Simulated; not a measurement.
## The perfect Al wire along [100], 4 atoms a period

What gap, if any, does the Al wire along [100], 4 atoms a period have, and how many channels would it open?

Method: DFT PBE, plane waves, PAW; relaxation of a wire's period; PAW set soft_1, in the first sound run; inputs show where later runs differ.

### Step 1. The starting structure

The cell holds 4 atoms: 4 Al. Cell: a = 8.820 Å, b = 8.820 Å, c = 4.040 Å, α = 90.0°, β = 90.0°, γ = 90.0°. Vacuum lies along a and b. The structure's axis is c.

### Step 2. Relaxing the period

Band widths follow the bond lengths, so the wire is relaxed first. The atoms and the third cell vector are free; the box across stays fixed as vacuum. A Fermi-Dirac smearing is set since the result may be a metal. The pressure printed is a third of the stress's trace over the whole box, vacuum included; only the stress along the axis is relaxed.

File input.yaml:

```yaml
crystal:
  lattice:
    - [8.82, 0.0, 0.0]
    - [0.0, 8.82, 0.0]
    - [0.0, 0.0, 4.04]
  atoms:
    - { symbol: Al, position: [0.385487528, 0.385487528, 0.0] }
    - { symbol: Al, position: [0.614512472, 0.614512472, 0.0] }
    - { symbol: Al, position: [0.385487528, 0.614512472, 0.5] }
    - { symbol: Al, position: [0.614512472, 0.385487528, 0.5] }
kpoints:
  mp_grid: { grid: [1, 1, 20] }
scf:
  occupations: { method: fermi_dirac, width: 0.05 }
hamiltonian:
  xc: pbe
  pseudopotentials: { kind: paw, paw: { folder: soft_1 } }
relax:
  cell: { fix: [a, b, alpha, beta, gamma] }
  max_steps: 45
  f_tol: 0.03
```

Launch:

```sh
$ dft run input.yaml --threads 4 --pin off --max-ram 16384MiB --backend cpu --events-out ev --progress --plain --runs-dir out
```

Numbers of over 12 decimals in the logs are rounded to 6 here.

The log of the run:

```text
Engine: dft, aarch64-unknown-linux-gnu
Pseudopotentials: kind: paw
Pseudopotential: Al, paw, valence charge 3, recommended cutoff 420 eV (normal), soft_1/Al.paw
Functional definition: PBE
  parameter kappa = 0.804
  parameter beta = 0.066725
  exchange = pbe_x(kappa = kappa, mu = beta*pi^2/3)
  correlation = pbe_c(beta = beta)
Crystal: 4 atoms, lattice volume = 314.281 Å³
Basis set: ecut = 420 eV, 6141 PW (Γ), exchange–correlation on 120×120×60 points (8 copies of the dense FFT grid, shifted against one another)
Bands: 10, of which v1, the nominal top of the filled ones, is band 6 counted from 1 (5 counted from 0)
Symmetry: 16 space group operations
Space group: P42/mcm (ITA 132), of the structure as read, at distance tolerance 6.8e-5 Å
k-points: 11 of 20
Non-local potential: Al, projectors of the file, l = 0: 2, l = 1: 2, l = 2: 1
PAW form: soft (Blöchl's): semilocal exchange-correlation on the pseudo side does not see the compensation charge
PAW one-centre angular grid: Al, 110 points (default); XC on 64 Gauss nodes
Initial density: superposition of atomic densities (neutral atoms: chi_scale 0, normalization atom)
Initial wavefunctions: pseudopotential atomic-orbital guess
Functional: x = pbe(κ = 0.804, μ = 0.219515), c = pbe(β = 0.066725)
SCF iter   1: F=—  HF=-2145.847259 eV  |F-HF|=—  |Δ(HF+E_count)|=         —  Δρ=1.45e-2  dr2=3.07e0  ethr=3.10e-3  ⟨swp⟩=7.8  Hψ=930  notcnv=0
preconditioner: auto → LDOS  [metal: Δε(μ)=0.008 eV  Ē_g=4.421 eV  σ=0.050 eV  W_gap=0.04  n_scr=14 (ndim 8)  ℏωp=7.0 eV  f_vac=0.309  D(μ)=6.23/eV (n_scr^D=38)  β→1.0]
SCF iter   2: F=—  HF=-2144.947833 eV  |F-HF|=—  |Δ(HF+E_count)|=   8.99e-1  Δρ=1.02e-2  dr2=6.33e-1  ethr=3.10e-3  ⟨swp⟩=3.6  Hψ=361  notcnv=0
SCF iter   3: F=—  HF=-2145.022300 eV  |F-HF|=—  |Δ(HF+E_count)|=   7.45e-2  Δρ=2.32e-3  dr2=8.44e-2  ethr=3.10e-3  ⟨swp⟩=3.4  Hψ=293  notcnv=0
SCF iter   4: F=—  HF=-2145.008421 eV  |F-HF|=—  |Δ(HF+E_count)|=   1.39e-2  Δρ=6.19e-4  dr2=2.32e-3  ethr=7.04e-4  ⟨swp⟩=2.0  Hψ=207  notcnv=0
SCF iter   5: F=—  HF=-2145.008772 eV  |F-HF|=—  |Δ(HF+E_count)|=   3.50e-4  Δρ=1.77e-4  dr2=2.91e-4  ethr=1.94e-5  ⟨swp⟩=2.4  Hψ=165  notcnv=0
SCF iter   6: F=—  HF=-2145.008842 eV  |F-HF|=—  |Δ(HF+E_count)|=   7.04e-5  Δρ=4.52e-5  dr2=2.30e-5  ethr=2.43e-6  ⟨swp⟩=2.5  Hψ=182  notcnv=0
SCF iter   7: F=—  HF=-2145.008782 eV  |F-HF|=—  |Δ(HF+E_count)|=   5.97e-5  Δρ=4.81e-6  dr2=2.17e-7  ethr=1.92e-7  ⟨swp⟩=2.8  Hψ=188  notcnv=0
SCF iter   8: F=-2145.008783 eV  HF=-2145.008783 eV  |F-HF|=9.28e-10  |Δ(HF+E_count)|=   1.81e-7  Δρ=1.26e-6  dr2=1.23e-8  ethr=8.33e-10  ⟨swp⟩=5.0  Hψ=427  notcnv=0
SCF 1 converged in 8 iterations: F = -2145.008783 eV  dr2 = 1.23e-8
  greatest PAW one-centre occupation: 0.511 electrons in one spin orbital (limit 2), on the Al atom at site 1 (counted from 0), in its partial waves of l = 0
relax step   1: F+E_penalty+E_count = -2145.00878250 eV  Δ(F+E_penalty+E_count) = +0.000e0 eV  max|allowed force component| = 3.344e-1 eV/Å  Δτ_max = 0.0000 Å  P = -1.305 GPa  Ω = 314.281 Å³  fix = [a, b, alpha, beta, gamma]  reactions: a -0.773, b -0.773 GPa  (8 SCF iters, dr2 threshold 1.00e-7 eV, accepted)
Crystal: 4 atoms, lattice volume = 298.982 Å³
Basis set: ecut = 420 eV, 5861 PW (Γ), exchange–correlation on 120×120×60 points (8 copies of the dense FFT grid, shifted against one another)
Initial density: handed on by an earlier stage of this run
Initial wavefunctions: those handed on with the density
iter 1 solved again at ethr=8.81e-4 eV; its pass at ethr=3.10e-3 eV (dr2=1.06e-1 eV) is discarded
SCF iter   1: F=—  HF=-2145.270150 eV  |F-HF|=—  |Δ(HF+E_count)|=         —  Δρ=2.86e-3  dr2=1.10e-1  ethr=8.81e-4  ⟨swp⟩=1.0  Hψ=989  notcnv=0
preconditioner: auto → LDOS  [metal: Δε(μ)=0.043 eV  Ē_g=4.756 eV  σ=0.050 eV  W_gap=0.21  n_scr=20 (ndim 8)  ℏωp=7.4 eV  f_vac=0.359  D(μ)=4.03/eV (n_scr^D=12)  β→1.0]
SCF iter   2: F=—  HF=-2145.244991 eV  |F-HF|=—  |Δ(HF+E_count)|=   2.52e-2  Δρ=2.70e-3  dr2=6.17e-2  ethr=8.81e-4  ⟨swp⟩=2.4  Hψ=214  notcnv=0
SCF iter   3: F=—  HF=-2145.240520 eV  |F-HF|=—  |Δ(HF+E_count)|=   4.47e-3  Δρ=3.87e-4  dr2=2.22e-3  ethr=5.14e-4  ⟨swp⟩=2.2  Hψ=218  notcnv=0
SCF iter   4: F=—  HF=-2145.240246 eV  |F-HF|=—  |Δ(HF+E_count)|=   2.75e-4  Δρ=8.85e-5  dr2=7.12e-5  ethr=1.85e-5  ⟨swp⟩=2.2  Hψ=221  notcnv=0
SCF iter   5: F=—  HF=-2145.240286 eV  |F-HF|=—  |Δ(HF+E_count)|=   4.02e-5  Δρ=1.94e-5  dr2=2.62e-6  ethr=5.93e-7  ⟨swp⟩=2.5  Hψ=175  notcnv=0
SCF iter   6: F=-2145.240287 eV  HF=-2145.240287 eV  |F-HF|=8.25e-8  |Δ(HF+E_count)|=   1.08e-6  Δρ=5.39e-6  dr2=1.34e-7  ethr=3.33e-9  ⟨swp⟩=5.1  Hψ=431  notcnv=0
SCF 2 converged in 6 iterations: F = -2145.240287 eV  dr2 = 1.34e-7
  greatest PAW one-centre occupation: 0.506 electrons in one spin orbital (limit 2), on the Al atom at site 3 (counted from 0), in its partial waves of l = 0
relax step   2: F+E_penalty+E_count = -2145.24028687 eV  Δ(F+E_penalty+E_count) = -2.315e-1 eV  max|allowed force component| = 7.640e-2 eV/Å  Δτ_max = 0.0446 Å  P = -0.510 GPa  Ω = 298.982 Å³  energy of the carried Pulay correction = +6.142e-4 eV  fix = [a, b, alpha, beta, gamma]  reactions: a +0.038, b +0.038 GPa  (6 SCF iters, dr2 threshold 4.00e-7 eV, accepted)
Crystal: 4 atoms, lattice volume = 284.044 Å³
Basis set: ecut = 420 eV, 5493 PW (Γ), exchange–correlation on 120×120×60 points (8 copies of the dense FFT grid, shifted against one another)
iter 1 solved again at ethr=1.23e-4 eV; its pass at ethr=3.10e-3 eV (dr2=1.47e-2 eV) is discarded
SCF iter   1: F=—  HF=-2145.461251 eV  |F-HF|=—  |Δ(HF+E_count)|=         —  Δρ=1.82e-3  dr2=1.49e-2  ethr=1.23e-4  ⟨swp⟩=1.7  Hψ=991  notcnv=0
preconditioner: auto → LDOS  [metal: Δε(μ)=0.060 eV  Ē_g=4.835 eV  σ=0.050 eV  W_gap=0.29  n_scr=20 (ndim 8)  ℏωp=7.6 eV  f_vac=0.351  D(μ)=4.81/eV (n_scr^D=22)  β→1.0]
SCF iter   2: F=—  HF=-2145.457444 eV  |F-HF|=—  |Δ(HF+E_count)|=   3.81e-3  Δρ=4.71e-4  dr2=6.15e-4  ethr=1.23e-4  ⟨swp⟩=2.7  Hψ=167  notcnv=0
SCF iter   3: F=—  HF=-2145.458160 eV  |F-HF|=—  |Δ(HF+E_count)|=   7.16e-4  Δρ=1.53e-4  dr2=2.47e-4  ethr=5.13e-6  ⟨swp⟩=2.0  Hψ=197  notcnv=0
SCF iter   4: F=—  HF=-2145.458149 eV  |F-HF|=—  |Δ(HF+E_count)|=   1.08e-5  Δρ=5.76e-5  dr2=1.73e-5  ethr=2.06e-6  ⟨swp⟩=2.5  Hψ=167  notcnv=0
SCF iter   5: F=—  HF=-2145.458159 eV  |F-HF|=—  |Δ(HF+E_count)|=   9.82e-6  Δρ=7.55e-6  dr2=4.80e-7  ethr=1.44e-7  ⟨swp⟩=2.4  Hψ=179  notcnv=0
SCF iter   6: F=-2145.458159 eV  HF=-2145.458159 eV  |F-HF|=3.47e-9  |Δ(HF+E_count)|=   3.01e-7  Δρ=1.25e-6  dr2=1.31e-8  ethr=3.33e-9  ⟨swp⟩=4.7  Hψ=396  notcnv=0
[...]
relax step   6: F+E_penalty+E_count = -2146.73327941 eV  Δ(F+E_penalty+E_count) = -4.417e-1 eV  max|allowed force component| = 1.810e-1 eV/Å  Δτ_max = 0.0638 Å  P = -0.952 GPa  Ω = 237.778 Å³  energy of the carried Pulay correction = +3.413e-3 eV  fix = [a, b, alpha, beta, gamma]  reactions: a +0.244, b +0.244 GPa  (5 SCF iters, dr2 threshold 4.00e-7 eV, accepted)
relax step   7: F+E_penalty+E_count = -2147.04778410 eV  Δ(F+E_penalty+E_count) = -3.145e-1 eV  max|allowed force component| = 9.897e-2 eV/Å  Δτ_max = 0.0618 Å  P = -0.783 GPa  Ω = 222.373 Å³  energy of the carried Pulay correction = +4.219e-3 eV  fix = [a, b, alpha, beta, gamma]  reactions: a -0.060, b -0.060 GPa  (6 SCF iters, dr2 threshold 4.00e-7 eV, accepted)
relax step   8: F+E_penalty+E_count = -2147.10030202 eV  Δ(F+E_penalty+E_count) = -5.252e-2 eV  max|allowed force component| = 3.859e-2 eV/Å  Δτ_max = 0.0390 Å  P = -0.284 GPa  Ω = 212.016 Å³  energy of the carried Pulay correction = +4.787e-3 eV  fix = [a, b, alpha, beta, gamma]  reactions: a -0.320, b -0.320 GPa  (6 SCF iters, dr2 threshold 4.00e-7 eV, accepted)
relax step   9: F+E_penalty+E_count = -2147.10596310 eV  Δ(F+E_penalty+E_count) = -5.661e-3 eV  max|allowed force component| = 2.199e-2 eV/Å  Δτ_max = 0.0157 Å  P = -0.360 GPa  Ω = 210.782 Å³  energy of the carried Pulay correction = +4.856e-3 eV  fix = [a, b, alpha, beta, gamma]  reactions: a -0.391, b -0.391 GPa  (6 SCF iters, dr2 threshold 1.14e-7 eV, accepted)
relax step  10: F+E_penalty+E_count = -2147.14851091 eV  Δ(F+E_penalty+E_count) = -4.255e-2 eV  max|allowed force component| = 6.279e-2 eV/Å  Δτ_max = 0.0861 Å  P = -0.394 GPa  Ω = 195.382 Å³  energy of the carried Pulay correction = +5.747e-3 eV  fix = [a, b, alpha, beta, gamma]  reactions: a -0.474, b -0.474 GPa  (7 SCF iters, dr2 threshold 2.23e-7 eV, accepted)
relax step  11: F+E_penalty+E_count = -2146.69267995 eV  Δ(F+E_penalty+E_count) = +4.558e-1 eV  max|allowed force component| = 2.054e-1 eV/Å  Δτ_max = 0.1333 Å  P = +2.712 GPa  Ω = 180.003 Å³  energy of the carried Pulay correction = +6.691e-3 eV  fix = [a, b, alpha, beta, gamma]  (6 SCF iters, dr2 threshold 2.46e-7 eV, rejected (line search))
relax step  12: F+E_penalty+E_count = -2147.15303017 eV  Δ(F+E_penalty+E_count) = -4.519e-3 eV  max|allowed force component| = 3.438e-5 eV/Å  Δτ_max = 0.0224 Å  P = -0.564 GPa  Ω = 194.919 Å³  energy of the carried Pulay correction = +5.774e-3 eV  fix = [a, b, alpha, beta, gamma]  reactions: a -0.766, b -0.766 GPa  (9 SCF iters, accepted)
relax step  13: F+E_penalty+E_count = -2147.15317530 eV  Δ(F+E_penalty+E_count) = -1.451e-4 eV  max|allowed force component| = 7.225e-4 eV/Å  Δτ_max = 0.0010 Å  P = -0.526 GPa  Ω = 194.699 Å³  energy of the carried Pulay correction = +5.788e-3 eV  fix = [a, b, alpha, beta, gamma]  reactions: a -0.771, b -0.771 GPa  (4 SCF iters, dr2 threshold 6.37e-8 eV, accepted)
Basis set: ecut = 420 eV, 3777 PW (Γ), exchange–correlation on 120×120×36 points (8 copies of the dense FFT grid, shifted against one another)
Initial wavefunctions: pseudopotential atomic-orbital guess (no wavefunctions were taken with the density)
iter 1 solved again at ethr=7.53e-7 eV; its pass at ethr=3.10e-3 eV (dr2=9.03e-5 eV) is discarded
SCF iter   1: F=—  HF=-2147.152242 eV  |F-HF|=—  |Δ(HF+E_count)|=         —  Δρ=3.34e-5  dr2=1.79e-7  ethr=7.53e-7  ⟨swp⟩=3.2  Hψ=1292  notcnv=0
eigensolver tolerance schedule: the retry pair's looser diagonalisation over-reported the residual by 504.68 of it (diagonalisation noise at 0.14 of the residual, at the tolerance the schedule requests for it); recorded, not acted on — ethr = c·dr2/N_el stays at c = 1.0e-1
preconditioner: auto → LDOS  [insulator: Δε(μ)=0.211 eV  Ē_g=5.578 eV  σ=0.050 eV  W_gap=0.59  n_scr=20 (ndim 8)  ℏωp=9.2 eV  f_vac=0.250  D(μ)=2.87/eV (n_scr^D=20)  ε∞_Penn≈3.7  β→1.0]
SCF iter   2: F=—  HF=-2147.152256 eV  |F-HF|=—  |Δ(HF+E_count)|=   1.41e-5  Δρ=1.91e-6  dr2=2.05e-8  ethr=1.49e-9  ⟨swp⟩=3.0  Hψ=233  notcnv=0
SCF iter   3: F=—  HF=-2147.152256 eV  |F-HF|=—  |Δ(HF+E_count)|=   3.07e-9  Δρ=8.18e-7  dr2=2.79e-9  ethr=1.71e-10  ⟨swp⟩=2.0  Hψ=157  notcnv=0
SCF iter   4: F=—  HF=-2147.152256 eV  |F-HF|=—  |Δ(HF+E_count)|=  3.60e-10  Δρ=3.52e-7  dr2=1.57e-9  ethr=2.33e-11  ⟨swp⟩=2.5  Hψ=187  notcnv=0
SCF iter   5: F=-2147.152256 eV  HF=-2147.152256 eV  |F-HF|=1.50e-11  |Δ(HF+E_count)|=  2.05e-10  Δρ=5.34e-8  dr2=3.30e-11  ethr=1.00e-12  ⟨swp⟩=4.1  Hψ=492  notcnv=0
SCF 14 converged in 5 iterations: F = -2147.152256 eV  dr2 = 3.30e-11
  greatest PAW one-centre occupation: 0.461 electrons in one spin orbital (limit 2), on the Al atom at site 3 (counted from 0), in its partial waves of l = 0
relax step  14: F+E_penalty+E_count = -2147.15225644 eV  Δ(F+E_penalty+E_count) = +9.189e-4 eV  max|allowed force component| = 5.413e-4 eV/Å  Δτ_max = 0.0000 Å  P = -0.531 GPa  Ω = 194.699 Å³  fix = [a, b, alpha, beta, gamma]  reactions: a -0.776, b -0.776 GPa  stress off target by 4.34e-2 GPa on what of the cell is left free  SCF on the basis re-selected at this cell (its energy is not comparable with the rows above)  (5 SCF iters)
basis re-selected at this cell: Δ(F+E_penalty+E_count) = +9.189e-4 eV, ΔP = -0.005 GPa vs the last step (what re-selecting the basis moved, of the pressure what is left beyond the Pulay correction that the steps carried, after the strain that the cell walked since its last selection, with what the two solves' SCF thresholds leave and, on support functions, any second-order correction that the steps lacked; it is no measure of the basis error at this ecutwfc). The dense FFT grid was sized anew with the basis: this SCF ran on 60×60×18 points, the steps before it on 60×60×30, so part of this shift can come from that change (see relax.cell in the input reference). [rest of the remark cut]
SCF converged after 5 iterations
Free energy (F): -2147.152256 eV
Harris-Foulkes:  -2147.152256 eV  (|F-HF|=1.50e-11)
Internal energy: -2147.130132 eV  (E = F + TS)
E sigma→0 (E₀):  -2147.141194 eV
Entropy (-TS):   -0.022125 eV (-5.531 meV/atom)
Fermi energy:    0.052201 eV
--- Per-component energies (eV) ---
  E_band       = -45.302469
  E_kinetic    = 81.275670
  E_local      = -355.755980  (includes V_loc(G=0)·N_el)
  E_nonlocal   = 41.520371
  E_hartree    = 155.004912
  E_xc         = -144.453232
  E_vxc        = -108.104354  (∫ρ·V_xc dr)
  E_paw        = -1877.899097  (= ΣΔE_a)
  E_vpaw       = -14.247861  (= ΣTr[D̂ρ^β])
  E_aug_tail   = -0.000008  (compensation charges beyond the density's cutoff)
  E_ewald      = -46.822767
  E_smearing   = -0.022125  (= −TS)
  E_closure    = 0.000000  (closes the sum)
  Σ components = -2147.152256   (vs F -2147.152256, Δ=0.00e0)
--- Forces (eV/Å), atoms counted from 1 ---
  atom   1  Al     0.00054128     0.00054128     0.00000000
  atom   2  Al    -0.00054128    -0.00054128     0.00000000
  atom   3  Al     0.00054128    -0.00054128     0.00000000
  atom   4  Al    -0.00054128     0.00054128     0.00000000
  max |Σ_I F_I| component: 1.08e-19 eV/Å
--- Stress (GPa, compression-positive) ---
       -0.775513       0.000000       0.000000
        0.000000      -0.775513       0.000000
        0.000000       0.000000      -0.043399
  P = ⅓ Tr σ = -0.5315 GPa (-5.315 kbar)
--- Relaxed structure (13 steps of the walk, 12 accepted, 1 SCFs on fresh bases) ---
  F+E_penalty+E_count = -2147.15225644 eV   max|allowed force component| = 5.413e-4 eV/Å   (the final SCF, on the basis selected at the relaxed cell)
  cell:  # Å, volume = 194.6991 Å³
    - [8.82, 0.0, 0.0]
    - [0.0, 8.82, 0.0]
    - [0.0, 0.0, 2.502804]
  atoms:
    - { symbol: Al, position: [0.354307, 0.354307, 0.0] }
    - { symbol: Al, position: [0.645693, 0.645693, 0.0] }
    - { symbol: Al, position: [0.354307, 0.645693, 0.5] }
    - { symbol: Al, position: [0.645693, 0.354307, 0.5] }
```

The job ended after 10 s (4 threads of Arm Neoverse V1, shared host; peak memory 0.49 GiB; 35 s of CPU time).

[end of part 1 of 2]

[Logs are printed without paths, hosts, clocks, repeated set-up lines and the standing remarks that a program may print on its own settings, such as how far it seeks lower states.]

[Hosts, paths, dates, database ids (printed as entryN), source tags and the programs' standing remarks are cut or masked in the printed files.]
